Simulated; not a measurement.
# Simulated STM of Al(331), part 3 of 3

What would an STM show on Al(331) at several biases?

Plane-wave DFT, PBE, built-in PAW (the session's first sound run).

So far, work function, upper face (eV): step 2 (relaxing the slab) 3.99; step 3 (band densities for the images) 3.99.

## (4) Another functional: hamiltonian.xc = "r2scan"

This step: plane-wave DFT, r2SCAN, built-in PAW; Tersoff-Hamann images, but for the change named below.

The geometry is kept and the functional is r2SCAN; other changes against the main runs: but for the change named below files and cutoff 420 → 500.

input.yaml

```yaml
crystal:
  lattice:
    - [2.86378246, 0.0, 0.0]
    - [-1.43189123, 6.24146918, 0.0]
    - [0.0, 0.0, 25.3622034996]
  atoms:
    - { symbol: Al, position: [0.05263158, 0.10526316, 0.3351443813] }
    - { symbol: Al, position: [0.736842105, 0.47368421, 0.3717789632] }
    - { symbol: Al, position: [0.42105263, 0.84210526, 0.4084135452] }
    - { symbol: Al, position: [0.1053890656, 0.2107349005, 0.4445394117] }
    - { symbol: Al, position: [0.7920692484, 0.5807036616, 0.4830027485] }
    - { symbol: Al, position: [0.4738909348, 0.9478266418, 0.5177442602] }
    - { symbol: Al, position: [0.1612627014, 0.3191063316, 0.5541071184] }
    - { symbol: Al, position: [0.846600667, 0.6901468269, 0.5955908511] }
    - { symbol: Al, position: [0.5283537488, 0.052044102, 0.6269401373] }
    - { symbol: Al, position: [0.2066893053, 0.4084711291, 0.6616087294] }
kpoints:
  mp_grid: { grid: [22, 10, 1] }
hamiltonian:
  xc: r2scan
scf:
  occupations: { method: fermi_dirac, width: 0.05 }
  convergence: { dr2_threshold: 1.0e-09 }
  n_extra_bands: 22
efield:
  axis: 3
  dipole_correction: true
  ramp_position: 0.97
  ramp_width: 0.06
output:
  band_densities: [{ e_range: [-1.0, 0] }, { e_range: [0, 1.0] }]
  write_potential: true
  write_density: true
  volumetric_format: npy
```

Launch:

```bash
$ dft run input.yaml --threads 2 --pin off --max-ram 3072MiB --backend cpu --events-out ev --progress --plain --runs-dir out
```

Numbers of over 12 decimals in the logs are rounded to 6 here.

The program printed:

```text
[...]
Crystal: 10 atoms, lattice volume = 453.329 Å³
Basis set: ecut = 500 eV, 11519 PW (Γ), exchange–correlation on 96×192×768 points (64 copies of the dense FFT grid, shifted against one another)
Bands: 37, of which v1, the nominal top of the filled ones, is band 15 counted from 1 (14 counted from 0)
Symmetry: 1 space group operations
[...]
k-points: 112 of 220 (time reversal used)
[...]
SCF iter   1: F=—  HF=-5401.519138 eV  |F-HF|=—  |Δ(HF+E_count)|=         —  Δρ=2.37e-3  dr2=5.90e-2  dr2_τ=3.49e-2  ethr=1.77e-3  p=-0.003 e·Å  D=-1.12e-3 V/Å  ΔV_dip=0.03 eV  dr2_dipole=1.59e-3  V_vac-E_F(+/−)=3.94/3.91 eV  ⟨swp⟩=8.2  Hψ=24484  notcnv=0  defer=900
[...]
SCF iter   8: F=-5401.583426 eV  HF=-5401.583426 eV  |F-HF|=1.46e-10  |Δ(HF+E_count)|=   2.20e-9  Δρ=1.53e-7  dr2=1.83e-10  dr2_τ=1.08e-12  ethr=3.33e-12  p=0.002 e·Å  D=9.31e-4 V/Å  ΔV_dip=-0.02 eV  dr2_dipole=7.23e-15  V_vac-E_F(+/−)=4.01/4.03 eV  ⟨swp⟩=20.9  Hψ=29781  notcnv=0
SCF 1 converged in 8 iterations: F = -5401.583426 eV  dr2 = 1.83e-10
[...]
SCF converged after 8 iterations
Free energy (F): -5401.583426 eV
[...]
Internal energy: -5401.553485 eV  (E = F + TS)
E sigma→0 (E₀):  -5401.568455 eV
Entropy (-TS):   -0.029942 eV (-2.994 meV/atom)
Fermi energy:    0.413355 eV
Dipole field:    D = 0.000931 V/Å  (p = 0.002332 e·Å, saw-weighted, corrected)
Work function:   Φ+ = 4.0100 eV   Φ− = 4.0336 eV
[...]
--- Band table (eV; the first three rows and the last of 112) ---
  k-point 0: bands = [... 11 lower, -1.8941, -1.8248, -0.6946, 0.9459, 1.0293, 1.7678, 3.6379, 3.6667, ... 18 higher]
  k-point 1: bands = [... 11 lower, -2.3620, -1.3985, -0.5815, 0.5695, 1.2863, 1.9836, 3.1689, 3.2762, ... 18 higher]
  k-point 2: bands = [... 11 lower, -2.2654, -1.1973, -0.3364, 0.4130, 1.2651, 1.9654, 2.3908, 2.7612, ... 18 higher]
  k-point 111: bands = [... 11 lower, -1.3619, -0.5360, -0.5155, -0.2689, -0.2574, 0.6193, 0.8457, 1.0829, ... 18 higher]
--- Band densities, each state counted as filled ---
  window                                       electrons  max residual (eV)  cut levels
  e_range: [-1, 0]                              4.018182             9.9e-6           0
  e_range: [0, 1]                               4.772727             4.8e-4           0
```

Run time: 1.9 min. Hardware: 2 threads of Intel Xeon 6975P-C (Granite Rapids), shared host; peak memory 2.7 GiB; 3.7 min of CPU time.

This step gave:

- energy at zero smearing: -5401.5685 eV
- work function, upper face: 4.010 eV
- work function, lower face: 4.034 eV
- dipole along the normal: 0.002332 e·Å
- decay constant at -1 V: 1.197 Å⁻¹
- decay constant at +1 V: 1.048 Å⁻¹
- step between the vacuum levels: -0.02360 eV

Tip height over the top atom over a1 and a2. Constant current at the density 5.219e-05 e/Å^3, sample bias -1 V.

Ten even steps from '_' (3.06 Å) to '@' (3.75 Å):
```
................................................
________________________________________________
________________________________________________
________________________________________________
__________......................________________
......::::::::::::::::::::::::::................
------------------------------------::::::::::::
==========++++++++++++++========================
++++************************++++++++++++++++++++
**##########################********************
##%%%%%%%%%%%%%%%%%%%%%%%%######################
%%%%%%@@@@@@@@@@@@@@%%%%%%%%%%%%%%%%%%%%%%%%%%%%
@@@@@@@@@@@@@@@@@@@@@@@@@@%%%%%%%%%%%%%%%%%%%%@@
@@@@@@@@@@@@@@@@@@@@@@@@@@@@@@%%%%%%%%%%@@@@@@@@
@@@@@@@@@@@@@@@@@@@@@@@@@@@@@@@@%%%%@@@@@@@@@@@@
@@@@@@@@@@@@@@@@@@@@@@@@@@@@%%%%%%%%%%@@@@@@@@@@
@@@@@@@@@@@@@@@@@@@@@@%%%%%%%%%%%%%%%%%%%%@@@@@@
%%%%@@@@@@%%%%%%%%%%%%%%%%%%%%%%%%%%%%%%%%%%%%%%
%%%%%%%%%%%%%%%%############################%%%%
####################******************##########
********************++++++++++++++++************
++++++++++++++++++==================++++++++++++
============--------------------------==========
::::::::::::::::::::::::::::::::::::::::::::::::
```
Columns: a1 from 0 to 0.958; rows upwards: a2 from 0 to 0.958.

Tip height over the top atom over a1 and a2. Constant current at the density 1.581e-04 e/Å^3, sample bias +1 V.

Ten even steps from '0' (2.93 Å) to '9' (3.82 Å):
```
000000000000000000000000
000000000000000000000000
000000000000000000000000
000000000000000000000000
111111111111111111111111
222223333333332222222222
344444444444444444333333
555555566655555555555555
666777777777766666666666
777888888888877777777777
888889999888888888888888
999999999999999888888899
999999999999999999999999
999999999999999999999999
999999999999999999999999
999999999999988888888999
888888888888888888888888
888888887777777777777778
777777766666666666666667
566655555555555555555555
444444444444444444444444
333333333222222222333333
222222221111111111222222
111111111111111111111111
```
Columns: a1 from 0 to 0.958; rows upwards: a2 from 0 to 0.958.

The work function comes to 4.01 eV, +0.02 eV from the first level.

## (5) Another functional: hamiltonian.xc = "lda"

This step: plane-wave DFT, LDA, built-in PAW; Tersoff-Hamann images, but for the change named below.

The geometry is kept and the functional is LDA; other changes against the main runs: but for the change named below files.

input.yaml: that of step 4 with these lines changed.

```diff
@@ -19,3 +19,3 @@
 hamiltonian:
-  xc: r2scan
+  xc: lda
 scf:
```

The program printed:

```text
[...]
Crystal: 10 atoms, lattice volume = 453.329 Å³
Basis set: ecut = 420 eV, 8849 PW (Γ)
Bands: 37, of which v1, the nominal top of the filled ones, is band 15 counted from 1 (14 counted from 0)
Symmetry: 1 space group operations
[...]
k-points: 112 of 220 (time reversal used)
[...]
SCF iter   1: F=—  HF=-5126.139807 eV  |F-HF|=—  |Δ(HF+E_count)|=         —  Δρ=2.37e-3  dr2=9.17e-2  ethr=1.77e-3  p=-0.003 e·Å  D=-1.12e-3 V/Å  ΔV_dip=0.03 eV  dr2_dipole=1.73e-3  V_vac-E_F(+/−)=4.20/4.17 eV  ⟨swp⟩=8.3  Hψ=24228  notcnv=0  defer=938
[...]
SCF iter   7: F=-5126.127300 eV  HF=-5126.127300 eV  |F-HF|=5.09e-10  |Δ(HF+E_count)|=   5.93e-9  Δρ=3.06e-7  dr2=9.26e-10  ethr=3.33e-12  p=0.001 e·Å  D=5.87e-4 V/Å  ΔV_dip=-0.01 eV  dr2_dipole=3.72e-11  V_vac-E_F(+/−)=4.16/4.17 eV  ⟨swp⟩=19.5  Hψ=31301  notcnv=0
SCF 1 converged in 7 iterations: F = -5126.127300 eV  dr2 = 9.26e-10
[...]
SCF converged after 7 iterations
Free energy (F): -5126.127300 eV
[...]
Internal energy: -5126.092813 eV  (E = F + TS)
E sigma→0 (E₀):  -5126.110057 eV
Entropy (-TS):   -0.034487 eV (-3.449 meV/atom)
Fermi energy:    0.229568 eV
Dipole field:    D = 0.000593 V/Å  (p = 0.001485 e·Å, saw-weighted, corrected)
Work function:   Φ+ = 4.1586 eV   Φ− = 4.1736 eV
[...]
--- Band table (eV; the first three rows and the last of 112) ---
  k-point 0: bands = [... 11 lower, -1.8410, -1.7976, -0.7707, 0.7596, 0.8250, 1.5014, 3.2390, 3.2595, ... 18 higher]
  k-point 1: bands = [... 11 lower, -2.2929, -1.3861, -0.6600, 0.3867, 1.0826, 1.7168, 2.7828, 2.8820, ... 18 higher]
  k-point 2: bands = [... 11 lower, -2.2348, -1.2077, -0.4237, 0.2473, 1.0852, 1.6284, 2.1143, 2.3896, ... 18 higher]
  k-point 111: bands = [... 11 lower, -1.3908, -0.7416, -0.7340, -0.3997, -0.3910, 0.3902, 0.6525, 0.8322, ... 18 higher]
--- Band densities, each state counted as filled ---
  window                                       electrons  max residual (eV)  cut levels
  e_range: [-1, 0]                              4.345455             1.1e-5           0
  e_range: [0, 1]                               5.009091             4.9e-4           0
```

It took 63 s on 2 threads; peak memory 2.2 GiB.

Numbers from this step:

* energy at zero smearing: -5126.1101 eV
* work function, upper face: 4.159 eV
* dipole along the normal: 0.001485 e·Å
* decay constant at -1 V: 1.188 Å⁻¹
* decay constant at +1 V: 1.036 Å⁻¹

Tip height over the top atom over a1 and a2. Constant current at the density 6.389e-05 e/Å^3, sample bias -1 V.

Values in Å, 12 rows by 16 columns, each cell a mean:
```
3.14 3.14 3.15 3.15 3.15 3.15 3.15 3.15 3.15 3.15 3.15 3.15 3.15 3.15 3.15 3.14
3.05 3.05 3.06 3.07 3.07 3.08 3.08 3.08 3.08 3.08 3.07 3.07 3.06 3.05 3.05 3.05
3.12 3.13 3.14 3.15 3.15 3.16 3.16 3.16 3.16 3.15 3.14 3.13 3.12 3.11 3.11 3.11
3.30 3.31 3.32 3.33 3.34 3.34 3.35 3.34 3.33 3.32 3.31 3.30 3.29 3.28 3.28 3.29
3.48 3.50 3.51 3.52 3.53 3.53 3.52 3.52 3.51 3.49 3.48 3.47 3.46 3.46 3.46 3.47
3.63 3.64 3.65 3.66 3.66 3.66 3.65 3.64 3.63 3.62 3.60 3.60 3.59 3.59 3.60 3.61
3.71 3.72 3.73 3.73 3.73 3.73 3.72 3.71 3.69 3.68 3.67 3.66 3.66 3.67 3.68 3.69
3.73 3.73 3.74 3.74 3.74 3.73 3.72 3.71 3.70 3.69 3.68 3.68 3.68 3.69 3.70 3.71
3.69 3.69 3.69 3.69 3.69 3.68 3.67 3.66 3.64 3.64 3.64 3.64 3.64 3.65 3.66 3.68
3.59 3.59 3.59 3.59 3.58 3.57 3.56 3.56 3.55 3.54 3.54 3.55 3.56 3.57 3.57 3.58
3.45 3.45 3.45 3.44 3.44 3.43 3.42 3.42 3.41 3.41 3.42 3.42 3.43 3.43 3.44 3.44
3.27 3.27 3.27 3.27 3.27 3.26 3.26 3.26 3.26 3.26 3.26 3.26 3.27 3.27 3.27 3.27
```
Columns: a1 from 0 to 0.95; rows upwards: a2 from 0 to 0.978.

Tip height over the top atom over a1 and a2. Constant current at the density 1.749e-04 e/Å^3, sample bias +1 V.

Values in Å, 12 rows by 16 columns, each cell a mean:
```
2.99 2.99 3.00 3.00 3.00 3.00 3.00 3.00 3.00 3.00 3.00 3.00 3.00 3.00 2.99 2.99
2.96 2.96 2.97 2.97 2.98 2.99 2.99 2.99 2.99 2.98 2.98 2.97 2.96 2.96 2.95 2.95
3.07 3.08 3.09 3.10 3.11 3.12 3.12 3.12 3.11 3.10 3.09 3.08 3.07 3.07 3.06 3.06
3.31 3.32 3.33 3.34 3.35 3.36 3.36 3.35 3.34 3.33 3.32 3.31 3.30 3.29 3.29 3.30
3.54 3.55 3.57 3.57 3.58 3.58 3.58 3.57 3.56 3.55 3.54 3.53 3.52 3.52 3.52 3.53
3.71 3.72 3.72 3.73 3.73 3.73 3.73 3.72 3.71 3.70 3.69 3.68 3.68 3.68 3.68 3.69
3.78 3.79 3.80 3.80 3.80 3.80 3.79 3.78 3.77 3.76 3.75 3.75 3.75 3.75 3.76 3.77
3.78 3.78 3.79 3.79 3.79 3.78 3.77 3.76 3.75 3.74 3.73 3.73 3.73 3.74 3.75 3.76
3.69 3.69 3.69 3.69 3.69 3.68 3.67 3.66 3.64 3.64 3.63 3.63 3.64 3.65 3.66 3.67
3.52 3.52 3.52 3.52 3.51 3.50 3.49 3.48 3.47 3.46 3.46 3.47 3.48 3.49 3.50 3.51
3.30 3.30 3.30 3.30 3.29 3.28 3.27 3.26 3.25 3.25 3.26 3.26 3.27 3.28 3.29 3.30
3.10 3.10 3.10 3.09 3.09 3.09 3.08 3.08 3.08 3.08 3.08 3.09 3.09 3.09 3.09 3.10
```
Columns: a1 from 0 to 0.95; rows upwards: a2 from 0 to 0.978.

The work function comes to 4.16 eV, +0.17 eV from the first level.

## (6) A changed input

This step: plane-wave DFT, PBE, built-in PAW; Tersoff-Hamann images.

A run with a changed input: it repeats the earlier run that gave the images with kpoints.mp_grid.grid from [22, 10, 1] to [6, 3, 1]; its output block differs too.

input.yaml: that of step 5 with these lines changed.

```diff
@@ -17,5 +17,5 @@
 kpoints:
-  mp_grid: { grid: [22, 10, 1] }
+  mp_grid: { grid: [6, 3, 1] }
 hamiltonian:
-  xc: lda
+  xc: pbe
 scf:
```

The program printed:

```text
[...]
Crystal: 10 atoms, lattice volume = 453.329 Å³
Basis set: ecut = 420 eV, 8849 PW (Γ)
Bands: 37, of which v1, the nominal top of the filled ones, is band 15 counted from 1 (14 counted from 0)
Symmetry: 1 space group operations
[...]
k-points: 10 of 18 (time reversal used)
[...]
SCF iter   1: F=—  HF=-5372.916737 eV  |F-HF|=—  |Δ(HF+E_count)|=         —  Δρ=1.44e-3  dr2=6.68e-2  ethr=1.77e-3  p=-0.003 e·Å  D=-1.12e-3 V/Å  ΔV_dip=0.03 eV  dr2_dipole=2.83e-3  V_vac-E_F(+/−)=4.00/3.97 eV  ⟨swp⟩=8.4  Hψ=2162  notcnv=0  defer=90
[...]
SCF iter   8: F=-5372.912035 eV  HF=-5372.912035 eV  |F-HF|=2.65e-10  |Δ(HF+E_count)|=   5.05e-9  Δρ=2.13e-7  dr2=4.60e-10  ethr=3.33e-12  p=0.002 e·Å  D=9.49e-4 V/Å  ΔV_dip=-0.02 eV  dr2_dipole=7.02e-12  V_vac-E_F(+/−)=3.99/4.02 eV  ⟨swp⟩=20.1  Hψ=2605  notcnv=0
SCF 1 converged in 8 iterations: F = -5372.912035 eV  dr2 = 4.60e-10
[...]
SCF converged after 8 iterations
Free energy (F): -5372.912035 eV
[...]
Internal energy: -5372.884319 eV  (E = F + TS)
E sigma→0 (E₀):  -5372.898177 eV
Entropy (-TS):   -0.027716 eV (-2.772 meV/atom)
Fermi energy:    0.400065 eV
Dipole field:    D = 0.000946 V/Å  (p = 0.002371 e·Å, saw-weighted, corrected)
Work function:   Φ+ = 3.9932 eV   Φ− = 4.0172 eV
[...]
--- Band table (eV; the first three rows and the last of 10) ---
  k-point 0: bands = [... 11 lower, -1.6879, -1.6412, -0.6114, 0.9344, 1.0089, 1.6846, 3.4063, 3.4433, ... 18 higher]
  k-point 1: bands = [... 11 lower, -1.5281, -0.8359, -0.1913, 0.2399, 0.7218, 0.9453, 2.0016, 2.3453, ... 18 higher]
  k-point 2: bands = [... 11 lower, -1.6000, -0.8328, -0.0840, 1.0726, 1.5688, 2.1906, 2.4506, 2.8962, ... 18 higher]
  k-point 9: bands = [... 11 lower, -1.5829, -1.2282, -0.7160, -0.2015, 0.0508, 0.5349, 0.9658, 1.2228, ... 18 higher]
--- Band densities, each state counted as filled ---
  window                                       electrons  max residual (eV)  cut levels
  e_range: [-1, 0]                              4.222222             6.4e-6           0
  e_range: [0, 1]                               4.666667             4.6e-4           0
```

Wall time 7.5 s (2 threads); peak memory 0.64 GiB.

```
                                    quantity  this run  earlier run  difference
              work function, upper face (eV)     3.993        3.989      0.0042
               dipole along the normal (e·Å)  0.002371     0.001831      5.4e-4
                decay constant at -1 V (Å⁻¹)     1.150        1.163      -0.013
corrugation at -1 V, setpoint from 3.5 Å (Å)    0.6760       0.7383      -0.062
                decay constant at +1 V (Å⁻¹)     1.050        1.004       0.046
corrugation at +1 V, setpoint from 3.5 Å (Å)     1.019       0.9188        0.10
```

What moves beyond 0.01 in its unit (for the dipole 0.5 % and 5e-5 e·Å, for corrugations under 0.1 Å a tenth of their size): dipole along the normal (+0.000539 e·Å), corrugation at +1 V, setpoint from 3.5 Å (+0.1 Å), corrugation at -1 V, setpoint from 3.5 Å (-0.0623 Å), decay constant at +1 V (+0.0456 Å⁻¹) and decay constant at -1 V (-0.0131 Å⁻¹).

The change shows in the results, which are not taken further.

## (7) Varying the input

This step: plane-wave DFT, PBE, built-in PAW; Tersoff-Hamann images, but for the change named below.

An input spoilt on purpose, to show how the run answers: it repeats the earlier run that gave the images with hamiltonian.xc from pbe to scan0x, and scf.max_iter set to 50; its output block differs too.

input.yaml: that of step 6 with these lines changed.

```diff
@@ -17,5 +17,5 @@
 kpoints:
-  mp_grid: { grid: [6, 3, 1] }
+  mp_grid: { grid: [22, 10, 1] }
 hamiltonian:
-  xc: pbe
+  xc: scan0x
 scf:
@@ -24,2 +24,3 @@
   n_extra_bands: 22
+  max_iter: 50
 efield:
```

The program printed:

```text
Error: YAML parse error: error: line 20 column 7: hamiltonian.xc: unknown variant `scan0x`, expected one of `lda`, `lda-pw`, `pw92`, `pbe`, `pbesol`, `rpbe`, `revpbe`, `blyp`, `pbe0`, `revpbe0`, `b3lyp`, `b3lyp5`, `hse06`, `wpbeh`, `hiss`, `lc_wpbe`, `cam_b3lyp`, `hf`, `r2scan`, `r2scanh`, `r2scan0`, `r2scan50`
  --> <input>:20:7
   |
18 |   mp_grid: { grid: [22, 10, 1] }
19 | hamiltonian:
20 |   xc: scan0x
   |       ^ hamiltonian.xc: unknown variant `scan0x`, expected one of `lda`, `lda-pw`, `pw92`, `pbe`, `pbesol`, `rpbe`, `revpbe`, `blyp`, `pbe0`, `revpbe0`, `b3lyp`, `b3lyp5`, `hse06`, `wpbeh`, `hiss`, `lc_wpbe`, `cam_b3lyp`, `hf`, `r2scan`, `r2scanh`, `r2scan0`, `r2scan50`
21 | scf:
22 |   occupations: { method: fermi_dirac, width: 0.05 }
   |
```

Wall time 0.03 s (2 threads); peak memory 0.027 GiB.

The input was rejected at the start.

The program's message: “Error: YAML parse error: error: line 20 column 7: hamiltonian.xc: unknown variant `scan0x`, expected one of `lda`, `lda-pw`, `pw92`, `pbe`, `pbesol`, `rpbe`, `revpbe`, `blyp`, `pbe0`, `revpbe0`, `b3ly …”

The fault put into the input: an unknown functional.

## (8) Results

| Quantity | Value |
| --- | --- |
| work function | 3.99 eV |
| filled states, sample bias -0.3 V, setpoint the mean density at 3.5 Å | corrugation 0.75 Å, highest over Al |
| filled states, sample bias -1 V, setpoint the mean density at 3.5 Å | corrugation 0.74 Å, highest over Al |
| filled states, sample bias -2 V, setpoint the mean density at 3.5 Å | corrugation 0.81 Å, highest over Al |
| empty states, sample bias +0.3 V, setpoint the mean density at 3.5 Å | corrugation 0.88 Å, highest over Al |
| empty states, sample bias +1 V, setpoint the mean density at 3.5 Å | corrugation 0.92 Å, highest over Al |
| empty states, sample bias +2 V, setpoint the mean density at 3.5 Å | corrugation 0.86 Å, highest over Al |

What this shows: The bright spots lie over Al in the filled states and over Al in the empty states, with corrugations from 0.74 to 0.92 Å. Between 3 and 5 Å the density falls as exp(−2κz) with κ from 0.91 to 1.19 Å⁻¹, so the current drops by a factor of 6.2 to 11 per ångström. On this stepped face the corrugation is mostly the profile of the step. The Tersoff-Hamann model takes an s-wave tip and leaves out forces between tip and sample. The in-plane cell was held at the value typed in, not relaxed.

[Logs are printed without paths, hosts, clocks, repeated set-up lines and the standing remarks that a program may print on its own settings, such as how far it seeks lower states.]

[Hosts, paths, dates, database ids (printed as entryN), source tags and the programs' standing remarks are cut or masked in the printed files.]
